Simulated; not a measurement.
# Magnetic state of 1 ML Cr on Pd(111), fcc site, 3 substrate layers from several starts

A self-consistent run ends on one state, which hangs on the start. Several orders of 1 ML Cr on Pd(111), fcc site, 3 substrate layers are therefore started and their energies compared.

Program: an electronic-structure code. Level of theory: PBE; plane-wave spin-polarised DFT, collinear, PAW, relaxation of atoms; PAW set soft_1. Results are calculated unless marked as measured.

This is a report of a sequence of runs, with most program output left out.

In doubt: couplings from runs with rigid moments are approximate, which bears on exchange couplings and what follows from them.

### 1. Starting point

The cell holds 4 atoms: 3 Pd and 1 Cr. Cell: a = 2.753 Å, b = 2.753 Å, c = 20.624 Å, α = 90.0°, β = 90.0°, γ = 120.0°. pseudomorphic film on a typed substrate lattice, hard-sphere layer spacings, unrelaxed, 14 A of vacuum. Vacuum lies along c.

### 2. Coarse relaxation

The atoms that the input leaves free are moved downhill until their forces fall under the threshold; the cell stays fixed.

Contents of input.yaml:

```yaml
crystal:
  lattice:
    - [2.752767, 0.0, 0.0]
    - [-1.376383, 2.383966, 0.0]
    - [0.0, 0.0, 20.623738]
  atoms:
    - { symbol: Pd, position: [0.0, 0.0, 0.339415] }
    - { symbol: Pd, position: [0.666667, 0.333333, 0.448397] }
    - { symbol: Pd, position: [0.333333, 0.666667, 0.55738] }
    - { symbol: Cr, position: [0.0, 0.0, 0.660585], spin: 2.5 }
magnetization:
  spin_polarized: true
kpoints:
  mp_grid: { grid: [10, 10, 1] }
hamiltonian:
  xc: pbe
  pseudopotentials: { kind: paw, paw: { folder: soft_1 } }
scf:
  occupations: { method: fermi_dirac, width: 0.1 }
  lower_state_search: "off"
relax:
  adjacent_minimum: "off"
  f_tol: 0.05
  max_steps: 40
```

The run is started by

```bash
$ dft run input.yaml --threads 4 --pin off --max-ram 8192MiB --backend cpu --events-out ev --progress --plain --runs-dir out
```

It took 14 s on 4 threads of Arm Neoverse V1, shared host; peak memory 0.48 GiB; 50 s of CPU time.

Step by step:

```csv
step,energy less that of the first step (eV),largest force component (eV/Å)
1,0.0000,0.5369
2,-0.0285,0.1657
3,-0.0348,0.0342
```

Forces are held to the 6 operations that the run works with; a distortion that breaks them can't arise in this run.

The atoms that moved most (Å):

```csv
atom,dx,dy,dz,length
Pd1,0.000,0.000,-0.090,0.090
Pd3,0.000,0.000,0.066,0.066
Cr4,0.000,0.000,0.050,0.050
Pd2,0.000,0.000,-0.026,0.026
```

Final coordinates:

```xyz
4
Lattice="2.7528 0.0000 0.0000 -1.3764 2.3840 0.0000 0.0000 0.0000 20.6237" Properties=species:S:1:pos:R:3
Pd    0.0000    0.0000    6.9102
Pd    1.3764    0.7947    9.2216
Pd    0.0000    1.5893   11.5613
Cr    0.0000    0.0000   13.6735
```

The relaxation ends 8.7 meV an atom lower, with a largest force component of 0.034 eV/Å.

### 3. Relaxing the structure

The relaxation goes on from the geometry reached so far.

input.yaml, the sections that differ from step 2:

```yaml
crystal:
  lattice:
    - [2.75276691, -2.9e-07, 0.0]
    - [-1.37638321, 2.38396622, 0.0]
    - [0.0, 0.0, 20.623738]
  atoms:
    - { symbol: Pd, position: [0.0, 0.0, 0.33506268] }
    - { symbol: Pd, position: [0.66666667, 0.33333333, 0.44713568] }
    - { symbol: Pd, position: [0.33333333, 0.66666667, 0.56058098] }
    - { symbol: Cr, position: [0.0, 0.0, 0.66299765], spin: 2.5 }
kpoints:
  mp_grid: { grid: [14, 14, 1] }
relax:
  adjacent_minimum: "off"
  f_tol: 0.01
  max_steps: 60
# magnetization, hamiltonian, scf: as in step 2
```

Elapsed: 19 s, on 4 threads; peak memory 0.54 GiB.

No atom moved by 0.005 Å in the relaxation.

### 4. Run 1 (ferro +)

The density is converged from the given moments; the state reached depends on that start.

All moments start parallel, the simplest order.

input.yaml, the sections that differ from step 3:

```yaml
crystal:
  lattice:
    - [2.75276691, -2.9e-07, 0.0]
    - [-1.37638321, 2.38396622, 0.0]
    - [0.0, 0.0, 20.623738]
  atoms:
    - { symbol: Pd, position: [0.0, 0.0, 0.33485802] }
    - { symbol: Pd, position: [0.66666667, 0.33333333, 0.44708254] }
    - { symbol: Pd, position: [0.33333333, 0.66666667, 0.56073925] }
    - { symbol: Cr, position: [0.0, 0.0, 0.66309718], spin: 2.5 }
checkpoint:
  write: ground.run
  compress: false
  write_wavefunctions: false
  write_every: 100000
# magnetization, kpoints, hamiltonian, scf: as in step 3
# relax: removed
```

It took 9.7 s on 4 threads; peak memory 0.5 GiB; 37 s of CPU time.

Site moment by atom:

```csv
atom,site moment (μB)
Pd1,-0.08
Pd2,-0.14
Pd3,0.04
Cr4,2.69
```

The run ends ferromagnetic, with moments up to 2.69 μB.

### 5. Run 2 (antiferro q=(0,1/2,0) +−)

Wavevectors q are in fractions of the reciprocal vectors of the first cell as typed.

Now an order with opposed moments, at the same cutoff and smearing.

This order needs a doubled cell of 8 atoms.

input.yaml, the sections that differ from step 4:

```yaml
crystal:
  lattice:
    - [2.75276691, -2.9e-07, 0.0]
    - [-2.75276642, 4.76793244, 0.0]
    - [0.0, 0.0, 20.623738]
  atoms:
    - { symbol: Pd, position: [0.0, 0.0, 0.33485802] }
    - { symbol: Pd, position: [0.0, 0.5, 0.33485802] }
    - { symbol: Pd, position: [0.66666667, 0.166666665, 0.44708254] }
    - { symbol: Pd, position: [0.66666667, 0.666666665, 0.44708254] }
    - { symbol: Pd, position: [0.33333333, 0.333333335, 0.56073925] }
    - { symbol: Pd, position: [0.33333333, 0.833333335, 0.56073925] }
    - { symbol: Cr, position: [0.0, 0.0, 0.66309718], spin: 2.5 }
    - { symbol: Cr, position: [0.0, 0.5, 0.66309718], spin: -2.5 }
kpoints:
  mp_grid: { grid: [14, 7, 1] }
# magnetization, hamiltonian, scf, checkpoint: as in step 4
```

Wall time 24 s (4 threads); peak memory 1.2 GiB.

Site moment by atom:

```csv
atom,site moment (μB)
Pd1,0.00
Pd2,0.00
Pd3,0.04
Pd4,-0.04
Pd5,0.00
Pd6,0.00
Cr7,3.11
Cr8,-3.11
```

The run ends antiferromagnetic, with moments up to 3.11 μB, 113 meV an atom below the first run in free energy.

### 6. The states side by side

Lowest of the starts tried; no proof of the ground state. Ranking, by row:

```csv
typed order,final state,order kept,energy over the lowest (meV an atom),energy (meV a magnetic atom),largest moment (μB),net moment (μB a cell),atoms
"antiferro q=(0,1/2,0) +-",antiferromagnetic,yes,0,0,3.113,0,8
ferro +,ferromagnetic,yes,113.4,453.5,2.689,2.95,4
```

### 7. What came out

```yaml
lowest_state_found: antiferromagnetic (typed antiferro q=(0,1/2,0) +−)
largest_site_moment_in_that_state: 3.11 μB
net_moment_a_cell_in_that_state: 0 μB
next_state: ferromagnetic, 453 meV a magnetic atom higher
```

**Reading.** Of the runs that finished, the antiferromagnetic state from the start «antiferro q=(0,1/2,0) +−» lies lowest, with moments up to 3.11 μB, 453 meV a magnetic atom below the next, a ferromagnetic state. A coupling run on the lowest state with moments reads a negative rotation (-0.75 meV a cell at q = (0.09, -0.09, 0.00) of its cell, a point of a coarse mesh), so another order, collinear or not, may lie lower; for orders in the ranking the self-consistent energies outweigh this reading.

Caveats: Only free energies at a smearing of 0.1 eV are compared; with states at the Fermi level the differences shift at zero width. Only the starts of this study were tried, which is no proof of the ground state: further patterns and wavevectors are not in the ranking. The program's own search for lower states was off in the run that this rests on.

[Logs and program files are shortened in this print: banners, set-up blocks, solver, clock and traceback lines can be left out without a mark of their own.]

[Logs are printed without paths, hosts, clocks, repeated set-up lines and the standing remarks that a program may print on its own settings, such as how far it seeks lower states.]

[Hosts, paths, dates, database ids (printed as entryN), source tags and the programs' standing remarks are cut or masked in the printed files.]

[Where a cell is said to come from a database of computed structures, the database is the Materials Project.]
